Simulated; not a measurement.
# 2H-NbSSe monolayer in a perpendicular field

What dipole does a perpendicular field induce in the 2H-NbSSe monolayer? A positive field points along +c.

Main program and level: unnamed code; plane-wave DFT, PBE-D3(BJ), built-in PAW (set soft_1); PAW set soft_1.

## Step 1: The starting structure

The cell holds 3 atoms: 1 Se, 1 Nb and 1 S. Cell: a = 3.405 Å, b = 3.405 Å, c = 37.963 Å, α = 90.0°, β = 90.0°, γ = 120.0°. Vacuum lies along c.

As a file:

```cif
data_structure
_symmetry_space_group_name_H-M 'P 1'
_symmetry_Int_Tables_number 1
_cell_length_a 3.4050
_cell_length_b 3.4050
_cell_length_c 37.9628
_cell_angle_alpha 90.000
_cell_angle_beta 90.000
_cell_angle_gamma 120.000
_cell_volume 381.17
loop_
_atom_site_label
_atom_site_type_symbol
_atom_site_fract_x
_atom_site_fract_y
_atom_site_fract_z
_atom_site_occupancy
Se1 Se 0.33333 0.66667 0.45439 1
Nb2 Nb 0.00000 0.00000 0.50299 1
S3 S 0.33333 0.66667 0.54561 1
```

## Step 2: Relaxing the slab

The starting cell is a guess, so the in-plane lattice and the atoms are relaxed first, with the slab cut off from its images along the normal.

File input.yaml:

```yaml
crystal:
  lattice:
    - [3.405, 0.0, 0.0]
    - [-1.7025, 2.9488164999, 0.0]
    - [0.0, 0.0, 37.9627737689]
  atoms:
    - { symbol: Se, position: [0.3333333333, 0.6666666667, 0.4543925084] }
    - { symbol: Nb, position: [0.0, 0.0, 0.5029907233], spin: 1.0 }
    - { symbol: S, position: [0.3333333333, 0.6666666667, 0.5456074916] }
  periodic: [true, true, false]
magnetization:
  spin_polarized: true
kpoints:
  mp_grid: { grid: [12, 12, 1] }
hamiltonian:
  xc: pbe
  dispersion: d3bj
  pseudopotentials: { kind: paw, paw: { folder: soft_1 } }
scf:
  occupations: { method: fermi_dirac, width: 0.05 }
  convergence: { dr2_threshold: 1.0e-09 }
relax:
  f_tol: 0.004
  max_steps: 90
  cell: {}
output:
  write_potential: true
  write_density: true
  volumetric_format: npy
```

Command:

```sh
$ dft run input.yaml --threads 2 --pin off --max-ram 3072MiB --backend cpu --events-out ev --progress --plain --runs-dir out
```

Numbers of over 12 decimals in the logs are rounded to 6 here.

The log of the run:

```text
Warning: relax.cell: scf.convergence.dr2_threshold = 1e-9 eV is looser than the 1.65520640717e-10 eV advised for a relaxation that steers and ends on the stress (1e-10 eV for each atom of the cell: 3, times the square of relax.cell.stress_2d_tol = 0.05 N/m over 13.5 Å (the atoms' height at the walk's start and 5 Å past either face), 3.714e-2 GPa, over a crystal's default 0.05). What an SCF threshold leaves in a stress goes as its square root, and in the free energy as the threshold itself, and one threshold admits the most on a small cell: [figures from the program's tests cut] Set scf.convergence.dr2_threshold to 1.65520640717e-10 eV or tighter. [rest of the remark cut]
Engine: dft, aarch64-unknown-linux-gnu
Pseudopotentials: kind: paw
Pseudopotential: Se, paw, valence charge 16, recommended cutoff 420 eV (normal), soft_1/Se.paw
Pseudopotential: Nb, paw, valence charge 13, recommended cutoff 420 eV (normal), soft_1/Nb.paw
Pseudopotential: S, paw, valence charge 6, recommended cutoff 420 eV (normal), soft_1/S.paw
Functional definition: PBE
  parameter kappa = 0.804
  parameter beta = 0.066725
  exchange = pbe_x(kappa = kappa, mu = beta*pi^2/3)
  correlation = pbe_c(beta = beta)
Crystal: 3 atoms, lattice volume = 381.174 Å³
Basis set: ecut = 420 eV, 7483 PW (Γ), exchange–correlation on 48×48×512 points (8 copies of the dense FFT grid, shifted against one another)
Bands: 22, of which v1, the nominal top of the filled ones, is band 18 counted from 1 (17 counted from 0)
Symmetry: 6 space group operations
Space group: P3m1 (ITA 156), of the structure as read, at distance tolerance 7.3e-5 Å
Magnetic group: BNS 156.49 (UNI 1279), of the structure as read, at distance tolerance 7.3e-5 Å
k-points: 19 of 144 (time reversal used)
Non-local potential: Se, projectors of the file, l = 0: 2, l = 1: 2, l = 2: 3, l = 3: 1
Non-local potential: Nb, projectors of the file, l = 0: 3, l = 1: 2, l = 2: 2, l = 3: 1
Non-local potential: S, projectors of the file, l = 0: 2, l = 1: 2, l = 2: 1
PAW form: soft (Blöchl's): semilocal exchange-correlation on the pseudo side does not see the compensation charge
PAW one-centre angular grid: Se, 590 points (default); XC on 64 Gauss nodes
PAW one-centre angular grid: Nb, 590 points (default); XC on 64 Gauss nodes
PAW one-centre angular grid: S, 110 points (default); XC on 64 Gauss nodes
Initial density: superposition of atomic densities (neutral atoms: chi_scale 0, normalization atom)
Starting moments: Σ|m| = 1 μB on 1 of 3 sites
Initial wavefunctions: pseudopotential atomic-orbital guess
Functional: x = pbe(κ = 0.804, μ = 0.219515), c = pbe(β = 0.066725)
SCF iter   1: F=—  HF=-10927.543259 eV  |F-HF|=—  |Δ(HF+E_count)|=         —  Δρ=1.40e-2 (↑1.40e-2 ↓1.15e-2)  dr2=4.14e0  dr2_m=2.68e-2  M=0.754 μB ∫|m|=0.855 μB  β_m=0.30  ethr=3.10e-3  ⟨swp⟩=16.7  Hψ=7284  notcnv=0
Mixer restart at iter 1: flushing history
preconditioner: auto → LDOS  [metal: Δε(μ)=0.059 eV  Ē_g=7.957 eV  σ=0.050 eV  W_gap=0.27  n_scr=22 (ndim 8)  ℏωp=7.8 eV  f_vac=0.800  D(μ)=1.91/eV (n_scr^D=10)]
spin=Collinear: LDOS preconditioning applied to the charge; magnetization (m = ρ↑ − ρ↓) channel mixes plain (no charge-response kernel on spin).
SCF iter   2: F=—  HF=-10927.109193 eV  |F-HF|=—  |Δ(HF+E_count)|=   4.34e-1  Δρ=8.47e-3 (↑8.47e-3 ↓7.24e-3)  dr2=1.44e0  dr2_m=1.20e-2  M=0.755 μB ∫|m|=0.847 μB  β_m=0.49  ethr=3.10e-3  ⟨swp⟩=4.0  Hψ=2045  notcnv=0
SCF iter   3: F=—  HF=-10927.092319 eV  |F-HF|=—  |Δ(HF+E_count)|=   1.69e-2  Δρ=2.65e-3 (↑2.43e-3 ↓2.65e-3)  dr2=5.14e-2  dr2_m=1.36e-3  M=0.732 μB ∫|m|=0.803 μB  β_m=0.69  ethr=3.10e-3  ⟨swp⟩=3.6  Hψ=1839  notcnv=0
SCF iter   4: F=—  HF=-10927.109800 eV  |F-HF|=—  |Δ(HF+E_count)|=         —  Δρ=1.37e-3 (↑1.37e-3 ↓5.76e-4)  dr2=1.33e-2  dr2_m=2.00e-3  M=0.653 μB ∫|m|=0.692 μB  β_m=0.69  ethr=1.47e-4  ⟨swp⟩=3.3  Hψ=2290  notcnv=0
SCF iter   5: F=—  HF=-10927.107619 eV  |F-HF|=—  |Δ(HF+E_count)|=   2.18e-3  Δρ=4.52e-4 (↑3.79e-4 ↓4.52e-4)  dr2=4.20e-4  dr2_m=5.43e-4  M=0.631 μB ∫|m|=0.661 μB  β_m=0.81  ethr=3.81e-5  ⟨swp⟩=3.0  Hψ=1922  notcnv=0
SCF iter   6: F=—  HF=-10927.108062 eV  |F-HF|=—  |Δ(HF+E_count)|=   4.42e-4  Δρ=2.96e-4 (↑2.96e-4 ↓2.89e-4)  dr2=1.77e-4  dr2_m=2.84e-4  M=0.603 μB ∫|m|=0.628 μB  β_m=0.91  ethr=1.20e-6  ⟨swp⟩=4.3  Hψ=2116  notcnv=0
SCF iter   7: F=—  HF=-10927.108481 eV  |F-HF|=—  |Δ(HF+E_count)|=   4.19e-4  Δρ=1.78e-4 (↑1.78e-4 ↓1.60e-4)  dr2=6.49e-5  dr2_m=8.89e-5  M=0.560 μB ∫|m|=0.579 μB  β_m=0.94  ethr=5.06e-7  ⟨swp⟩=3.4  Hψ=1938  notcnv=0
SCF iter   8: F=—  HF=-10927.108675 eV  |F-HF|=—  |Δ(HF+E_count)|=   1.94e-4  Δρ=8.76e-5 (↑7.96e-5 ↓8.76e-5)  dr2=1.90e-5  dr2_m=2.10e-5  M=0.521 μB ∫|m|=0.536 μB  β_m=0.97  ethr=1.85e-7  ⟨swp⟩=3.6  Hψ=1908  notcnv=0
SCF iter   9: F=—  HF=-10927.108814 eV  |F-HF|=—  |Δ(HF+E_count)|=   1.39e-4  Δρ=4.63e-5 (↑3.39e-5 ↓4.63e-5)  dr2=1.55e-5  dr2_m=2.49e-6  M=0.479 μB ∫|m|=0.492 μB  β_m=0.87  ethr=5.44e-8  ⟨swp⟩=4.6  Hψ=2243  notcnv=0
SCF iter  10: F=—  HF=-10927.108830 eV  |F-HF|=—  |Δ(HF+E_count)|=   1.57e-5  Δρ=1.39e-5 (↑1.39e-5 ↓1.28e-5)  dr2=8.54e-7  dr2_m=3.75e-7  M=0.460 μB ∫|m|=0.472 μB  β_m=0.90  ethr=4.43e-8  ⟨swp⟩=3.2  Hψ=1833  notcnv=0
SCF iter  11: F=—  HF=-10927.108834 eV  |F-HF|=—  |Δ(HF+E_count)|=   4.04e-6  Δρ=5.46e-6 (↑5.46e-6 ↓5.46e-6)  dr2=2.78e-7  dr2_m=7.06e-8  M=0.456 μB ∫|m|=0.468 μB  β_m=0.90  ethr=2.44e-9  ⟨swp⟩=4.2  Hψ=2217  notcnv=0
SCF iter  12: F=—  HF=-10927.108835 eV  |F-HF|=—  |Δ(HF+E_count)|=   7.55e-7  Δρ=1.97e-6 (↑1.97e-6 ↓1.96e-6)  dr2=2.14e-8  dr2_m=1.01e-8  M=0.454 μB ∫|m|=0.467 μB  β_m=0.92  ethr=7.94e-10  ⟨swp⟩=3.2  Hψ=1817  notcnv=0
SCF iter  13: F=—  HF=-10927.108835 eV  |F-HF|=—  |Δ(HF+E_count)|=   1.00e-7  Δρ=9.59e-7 (↑9.59e-7 ↓7.85e-7)  dr2=5.91e-9  dr2_m=1.67e-9  M=0.454 μB ∫|m|=0.466 μB  β_m=0.82  ethr=6.13e-11  ⟨swp⟩=3.9  Hψ=2039  notcnv=0
SCF iter  14: F=—  HF=-10927.108835 eV  |F-HF|=—  |Δ(HF+E_count)|=   1.35e-8  Δρ=3.53e-7 (↑3.53e-7 ↓3.12e-7)  dr2=5.72e-10  dr2_m=2.54e-10  M=0.453 μB ∫|m|=0.466 μB  β_m=0.85  ethr=1.69e-11  ⟨swp⟩=3.6  Hψ=1949  notcnv=0
SCF iter  15: F=-10927.108835 eV  HF=-10927.108835 eV  |F-HF|=1.95e-9  |Δ(HF+E_count)|=   9.83e-9  Δρ=1.08e-7 (↑9.52e-8 ↓1.08e-7)  dr2=3.28e-10  dr2_m=9.05e-12  M=0.453 μB ∫|m|=0.465 μB  ethr=1.63e-12  ⟨swp⟩=9.1  Hψ=6710  notcnv=0
SCF 1 converged in 15 iterations: F = -10927.108835 eV  dr2 = 3.28e-10
  greatest PAW one-centre occupation: 1.000 electrons in one spin orbital (limit 2), on the Se atom at site 0 (counted from 0), in its partial waves of l = 2
[...]
SCF 3 converged in 13 iterations: F = -10927.307303 eV  dr2 = 5.69e-10
  Residual-converged pass: ⟨swp⟩=1.1  Hψ=996  notcnv=0  max |occ|·‖R‖ = 7.1e-9 eV (tolerance 1.0e-8 eV)  dr2=5.69e-10  dr2_m=3.80e-12  dr2_onsite=7.83e-12  max |Δocc| = 2.8e-12
relax step   3: F+E_penalty+E_count = -10927.30730307 eV  Δ(F+E_penalty+E_count) = -8.861e-2 eV  max|allowed force component| = 2.197e-1 eV/Å  Δτ_max = 0.0929 Å  P = -0.587 N/m  Ω = 376.415 Å³  energy of the carried Pulay correction = +7.165e-5 eV  fix = [c, alpha, beta]  reactions: c -0.000 N/m  (13 SCF iters, accepted)
[...]
relax step   4: F+E_penalty+E_count = -10927.30973941 eV  Δ(F+E_penalty+E_count) = -2.436e-3 eV  max|allowed force component| = 5.557e-2 eV/Å  Δτ_max = 0.0083 Å  P = -0.081 N/m  Ω = 375.074 Å³  energy of the carried Pulay correction = +9.201e-5 eV  fix = [c, alpha, beta]  reactions: c -0.000 N/m  (11 SCF iters, accepted)
[...]
relax step   5: F+E_penalty+E_count = -10927.30986807 eV  Δ(F+E_penalty+E_count) = -1.287e-4 eV  max|allowed force component| = 1.259e-2 eV/Å  Δτ_max = 0.0023 Å  P = +0.013 N/m  Ω = 374.866 Å³  energy of the carried Pulay correction = +9.517e-5 eV  fix = [c, alpha, beta]  reactions: c +0.000 N/m  (9 SCF iters, accepted)
[...]
relax step   6: F+E_penalty+E_count = -10927.30987201 eV  Δ(F+E_penalty+E_count) = -3.944e-6 eV  max|allowed force component| = 1.307e-3 eV/Å  Δτ_max = 0.0004 Å  P = +0.006 N/m  Ω = 374.900 Å³  energy of the carried Pulay correction = +9.466e-5 eV  fix = [c, alpha, beta]  reactions: c +0.000 N/m  (5 SCF iters, accepted)
Initial wavefunctions: pseudopotential atomic-orbital guess (no wavefunctions were taken with the density)
iter 1 solved again at ethr=2.47e-7 eV; its pass at ethr=3.10e-3 eV (dr2=8.63e-5 eV) is discarded
SCF iter   1: F=—  HF=-10927.309769 eV  |F-HF|=—  |Δ(HF+E_count)|=         —  Δρ=3.73e-6 (↑3.71e-6 ↓3.73e-6)  dr2=4.43e-8  dr2_m=2.98e-11  M=0.000 μB ∫|m|=0.000 μB  β_m=0.65  ethr=2.47e-7  ⟨swp⟩=6.5  Hψ=11485  notcnv=0
eigensolver tolerance schedule: the retry pair's looser diagonalisation over-reported the residual by 1949.03 of it (diagonalisation noise at 0.18 of the residual, at the tolerance the schedule requests for it); recorded, not acted on — ethr = c·dr2/N_el stays at c = 1.0e-1
spin=Collinear: LDOS preconditioning applied to the charge; magnetization (m = ρ↑ − ρ↓) channel mixes plain (no charge-response kernel on spin).
SCF iter   2: F=—  HF=-10927.309764 eV  |F-HF|=—  |Δ(HF+E_count)|=   5.16e-6  Δρ=1.33e-6 (↑1.33e-6 ↓1.33e-6)  dr2=9.90e-9  dr2_m=2.28e-11  M=0.000 μB ∫|m|=0.000 μB  β_m=0.52  ethr=1.26e-10  ⟨swp⟩=4.7  Hψ=2522  notcnv=0
SCF iter   3: F=—  HF=-10927.309764 eV  |F-HF|=—  |Δ(HF+E_count)|=   1.06e-8  Δρ=6.27e-7 (↑6.17e-7 ↓6.27e-7)  dr2=1.54e-9  dr2_m=2.98e-11  M=0.000 μB ∫|m|=0.000 μB  β_m=0.65  ethr=2.83e-11  ⟨swp⟩=3.5  Hψ=1446  notcnv=0
SCF iter   4: F=-10927.309764 eV  HF=-10927.309764 eV  |F-HF|=1.38e-9  |Δ(HF+E_count)|=   4.39e-9  Δρ=1.53e-7 (↑9.30e-8 ↓1.53e-7)  dr2=4.32e-10  dr2_m=1.06e-11  M=0.000 μB ∫|m|=0.000 μB  ethr=2.86e-12  ⟨swp⟩=12.6  Hψ=7110  notcnv=0
the starting moments were not kept: the SCF closed with an absolute magnetisation of 2.4e-4 μB, where they sum to 1 μB in size (1 site). That is at most 0.1 of that sum.
SCF 7 converged in 4 iterations: F = -10927.309764 eV  dr2 = 4.32e-10
relax step   7: F+E_penalty+E_count = -10927.30976371 eV  Δ(F+E_penalty+E_count) = +1.083e-4 eV  max|allowed force component| = 1.242e-3 eV/Å  Δτ_max = 0.0000 Å  P = +0.007 N/m  Ω = 374.900 Å³  fix = [c, alpha, beta]  reactions: c +0.000 N/m  stress off target by 7.19e-3 N/m on what of the cell is left free  SCF on the basis re-selected at this cell (its energy is not comparable with the rows above)  (4 SCF iters)
basis re-selected at this cell: Δ(F+E_penalty+E_count) = +1.083e-4 eV, ΔP = +0.001 N/m vs the last step (what re-selecting the basis moved, of the pressure what is left beyond the Pulay correction that the steps carried, after the strain that the cell walked since its last selection, with what the two solves' SCF thresholds leave and, on support functions, any second-order correction that the steps lacked; it is no m [...]
WARN: The output density's exchange-correlation potential varies sharply where the density is thin. Do not read a vacuum level from v_tot or v_xc, or from such a field of the output density. On a cell that repeats whose density bears no net charge and no dipole along the vacuum's axis use v_es (v_loc + v_h of the components); under efield.dipole_correction with no amplitude use v_es + v_field, which holds any externa [...]
SCF converged after 4 iterations
Magnetization: 0.0002 μB (17.5001 up, 17.4999 down)
Absolute magnetization: 0.0002 μB (∫|ρ↑−ρ↓|, with the PAW one-centre terms)
Spin contamination: 0.0000 ħ² per cell (⟨S²⟩ above its minimum at these occupations)
Per-site moments (μB) at R_I (Å): [(4.847944532980515e-6, 1.076634), (0.000113222, 1.016812), (1.3766996968536093e-5, 1.016812)]
Free energy (F): -10927.309764 eV
Harris-Foulkes:  -10927.309764 eV  (|F-HF|=1.38e-9)
Internal energy: -10927.285740 eV  (E = F + TS)
E sigma→0 (E₀):  -10927.297752 eV
Entropy (-TS):   -0.024023 eV (-8.008 meV/atom)
Fermi energy:    -5.707756 eV
--- Per-component energies (eV) ---
  E_band       = -1048.968357
  E_kinetic    = 589.227702
  E_local      = -93104.649270  (includes V_loc(G=0)·N_el)
  E_nonlocal   = -226.384862
  E_hartree    = 46190.787792
  E_xc         = -340.065150
  E_vxc        = -374.137941  (∫ρ·V_xc dr)
  E_paw        = -5820.234283  (= ΣΔE_a)
  E_vpaw       = -314.596984  (= ΣTr[D̂ρ^β])
  E_aug_tail   = -0.000327  (compensation charges beyond the density's cutoff)
  E_ewald      = 41784.994164
  E_disp       = -0.961507  (pairwise vdW)
  E_smearing   = -0.024023  (= −TS)
  E_closure    = -0.000000  (closes the sum)
  Σ components = -10927.309764   (vs F -10927.309764, Δ=0.00e0)
--- Forces (eV/Å), atoms counted from 1 ---
  atom   1  Se     0.00000000    -0.00000000     0.00124265
  atom   2  Nb     0.00000000    -0.00000000    -0.00051528
  atom   3  S      0.00000000    -0.00000000    -0.00072644
  max |Σ_I F_I| component: 9.29e-7 eV/Å
--- 2D stress c σ (N/m, compression-positive) ---
        0.007193      -0.000000       0.000000
       -0.000000       0.007193       0.000000
        0.000000       0.000000       0.000000
  P = ½ c Tr σ = 0.0072 N/m
--- Band table (eV; the first three rows and the last of 38) ---
  k-point 0 ↑: bands = [... 14 lower, -7.2377, -6.5470, -6.5470, -4.9349, -2.6902, -2.6902, -2.4872, -2.4872]
  k-point 1 ↑: bands = [... 14 lower, -7.4127, -6.6632, -6.5397, -5.0096, -2.8667, -2.6839, -2.5906, -2.5055]
  k-point 2 ↑: bands = [... 14 lower, -7.8933, -6.8640, -6.6330, -5.2999, -3.1899, -2.7997, -2.7063, -2.0989]
  k-point 18 ↓: bands = [... 14 lower, -8.9349, -8.2321, -7.4135, -5.1993, -3.6258, -2.1212, -1.7955, -0.7353]
  the weakly bound empty levels are not read free of the cell's end (no_gap_told)
--- Relaxed structure (6 steps of the walk, 6 accepted, 1 SCFs on fresh bases) ---
  F+E_penalty+E_count = -10927.30976371 eV   max|allowed force component| = 1.242e-3 eV/Å   (the final SCF, on the basis selected at the relaxed cell)
  cell:  # Å, volume = 374.8996 Å³
    - [3.376861, -2.0826982953967436e-18, 0]
    - [-1.688431, 2.924447, 0]
    - [0, 0, 37.9627737689]
  atoms:
    - { symbol: Se, position: [0.333333, 0.666667, 0.457280] }
    - { symbol: Nb, position: [0, -3.700743415524895e-17, 0.502989] }
    - { symbol: S, position: [0.333333, 0.666667, 0.542722] }
```

Wall time 2.4 min (2 threads of Arm Neoverse V1, shared host); peak memory 0.74 GiB; 4.7 min of CPU time.

The steps of the relaxation:

```
step  energy less that of the first step (eV)  largest force component (eV/Å)  volume (Å³)
   1                                   0.0000                          1.5771       381.17
   2                                  -0.1099                          1.5664       379.14
   3                                  -0.1985                          0.2197       376.42
   4                                  -0.2009                          0.0556       375.07
   5                                  -0.2010                          0.0126       374.87
   6                                  -0.2010                          0.0013       374.90
  7*                                  -0.2009                          0.0012       374.90
```

Relaxation steps marked * repeat the geometry before them on a plane-wave basis chosen anew for their cell, so energy and pressure can jump there.

Forces are held to the 6 operations that the run works with; a distortion that breaks them can't arise in this run.

```
cell as run  before  after  change
      a (Å)   3.405  3.377  -0.8 %
      b (Å)   3.405  3.377  -0.8 %
```

The atoms that moved most (Å, along periodic axes as changes of fractional coordinates times the final cell, across vacuum about the mean position):

```csv
atom,dx,dy,dz,length
Se1,0.000,0.000,0.110,0.110
S3,0.000,0.000,-0.110,0.110
```

Final coordinates:

```cif
data_structure
_symmetry_space_group_name_H-M 'P 1'
_symmetry_Int_Tables_number 1
_cell_length_a 3.3769
_cell_length_b 3.3769
_cell_length_c 37.9628
_cell_angle_alpha 90.000
_cell_angle_beta 90.000
_cell_angle_gamma 120.000
_cell_volume 374.90
loop_
_atom_site_label
_atom_site_type_symbol
_atom_site_fract_x
_atom_site_fract_y
_atom_site_fract_z
_atom_site_occupancy
Se1 Se 0.33333 0.66667 0.45728 1
Nb2 Nb 0.00000 0.00000 0.50299 1
S3 S 0.33333 0.66667 0.54272 1
```

This step gave:

* energy at zero smearing: -10927.2978 eV

The lattice constant a goes from 3.405 to 3.377 Å.

[end of part 1 of 2]

[Logs are printed without paths, hosts, clocks, repeated set-up lines and the standing remarks that a program may print on its own settings, such as how far it seeks lower states.]

[Hosts, paths, dates, database ids (printed as entryN), source tags and the programs' standing remarks are cut or masked in the printed files.]

[Maps of the electrostatic potential energy from the program leave out the sawtooth potential of an applied field or a dipole correction, so their vacuum need not be flat; planar profiles and work functions include it.]
